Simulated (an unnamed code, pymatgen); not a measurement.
**Powder pattern of SnH**

Space group P4_2/mmc (no. 131), a = 3.4052 Å, c = 5.9786 Å.

```
site  atom    x  y    z
  2c    Sn  1/2  0  1/2
  2e     H    0  0  1/4
```

The structure is made up (other elements in a known structure type) and was relaxed with DFT (PBE) in that symmetry; it need not be stable.

Predict the lines for Co Kα (mean) X-rays, λ = 1.79026 Å, 10° to 150° (lines of intensity 2 or more), with isotropic B of 0.32 Å² (Sn) and 0.65 Å² (H).

```
 2θ (°)   d (Å)      I  hkl
 34.848  2.9893   25.0  002
 35.218  2.9589  100.0  101
 43.648  2.4079   26.9  110
 57.026  1.8752   25.1  112
 62.723  1.7200   18.4  103
 63.436  1.7026    9.0  200
 73.581  1.4947    2.9  004
 74.463  1.4795   10.9  202
 74.683  1.4757   21.9  211
 89.641  1.2699    7.0  114
 95.423  1.2100   12.8  213
 96.062  1.2039    3.2  220
105.013  1.1282    5.9  105
105.672  1.1232    5.9  204
106.555  1.1168    5.8  222
106.777  1.1152    5.9  301
112.458  1.0768    5.9  310
124.149  1.0131   13.0  312
130.339  0.9863    7.0  303
144.276  0.9405   18.8  215
145.380  0.9376    9.7  224
147.293  0.9329   20.5  321
```

The strongest lines are 101 at 35.22°, 110 at 43.65° and 112 at 57.03°. These are simulated lines (pymatgen; kinematic powder X-ray diffraction, neutral independent atoms without anomalous dispersion, Lorentz-polarisation factor of an unpolarised beam without monochromator). The library's third form-factor coefficient of Sn was corrected from 2.118 to 2.78.

Intensity goes as |F|² × multiplicity × Lorentz-polarisation factor, with F = Σ f exp(−B s²) × Σ exp 2πi(hx + ky + lz) over the elements, s = sin θ/λ (f in electrons):

| hkl | s (Å⁻¹) | Sn: f·T × phase sum | H: f·T × phase sum | abs F | m | LP | I |
| --- | --- | --- | --- | --- | --- | --- | --- |
| 101 | 0.169 | 41.79 × (2.00) | 0.57 × (0.00) | 83.6 | 8 | 19.1 | 100.0 |
| 204 | 0.445 | 26.52 × (2.00) | 0.09 × (2.00) | 53.2 | 8 | 2.8 | 5.9 |
| 200 | 0.294 | 34.10 × (2.00) | 0.25 × (2.00) | 68.7 | 4 | 5.1 | 9.0 |

For 101, |F| is 99 % of what all atoms in phase would give; for 204 it is 100 %.

Give the powder pattern for neutrons of λ = 1.494 Å, 2θ from 0° to 80° (lines of intensity 1 or more; isotropic B of 0.42 Å² (Sn) and 0.84 Å² (H)).

```csv
2θ (°),d (Å),I,hkl
25.344,3.4052,23.4,100
28.942,2.9893,64.8,002
29.246,2.9589,100.0,101
36.147,2.4079,84.2,110
38.843,2.2465,20.1,102
46.951,1.8752,7.1,112
51.483,1.7200,34.6,103
52.047,1.7026,3.0,200
58.750,1.5229,9.1,210
59.971,1.4947,1.2,004
60.651,1.4795,64.5,202
60.820,1.4757,51.9,211
66.159,1.3686,7.3,104
66.804,1.3569,14.3,212
72.064,1.2699,48.4,114
76.245,1.2100,36.5,213
76.701,1.2039,1.8,220
```

The strongest lines are 101 at 29.25°, 110 at 36.15° and 002 at 28.94°. Calculated with pymatgen: kinematic powder neutron diffraction, constant wavelength, bound coherent scattering lengths of natural elements, Lorentz factor 1/(sin² θ cos θ), nuclear scattering alone.

Intensity goes as |F|² × multiplicity × Lorentz factor, with F = Σ b exp(−B s²) × Σ exp 2πi(hx + ky + lz) over the elements, s = sin θ/λ (b in fm):

| hkl | s (Å⁻¹) | Sn: b·T × phase sum | H: b·T × phase sum | abs F | m | L | I |
| --- | --- | --- | --- | --- | --- | --- | --- |
| 101 | 0.169 | 6.15 × (2.00) | -3.65 × (0.00) | 12.3 | 8 | 16.2 | 100.0 |
| 002 | 0.167 | 6.15 × (2.00) | -3.65 × (-2.00) | 19.6 | 2 | 16.5 | 64.8 |
| 100 | 0.147 | 6.17 × (0.00) | -3.67 × (2.00) | 7.3 | 4 | 21.3 | 23.4 |

For 101, |F| is 63 % of what all atoms in phase would give; for 100 it is 37 %.

Scattering powers: Sn Z = 50, b = 6.225 fm and H Z = 1, b = -3.739 fm. H scatters neutrons with a negative length.

Natural hydrogen adds a large incoherent background, which is why such samples are usually deuterated.

Measured cost of the runs behind these results (SnH), all on 4 threads of Intel Xeon 6975P-C (Granite Rapids), shared host:

| program | run | level | atoms | k-mesh | cutoff | wall time |
| --- | --- | --- | --- | --- | --- | --- |
| pymatgen | X-ray powder pattern | – | – | – | – | 1.5 s |
| pymatgen | neutron powder pattern | – | – | – | – | 1.1 s |
| unnamed code | cell relaxation | PBE | 4 | 8×8×5 | 420 eV | 4.5 s |

[Logs are printed without paths, hosts, clocks, repeated set-up lines and the standing remarks that a program may print on its own settings, such as how far it seeks lower states.]

[A formula made up here can match a known compound.]
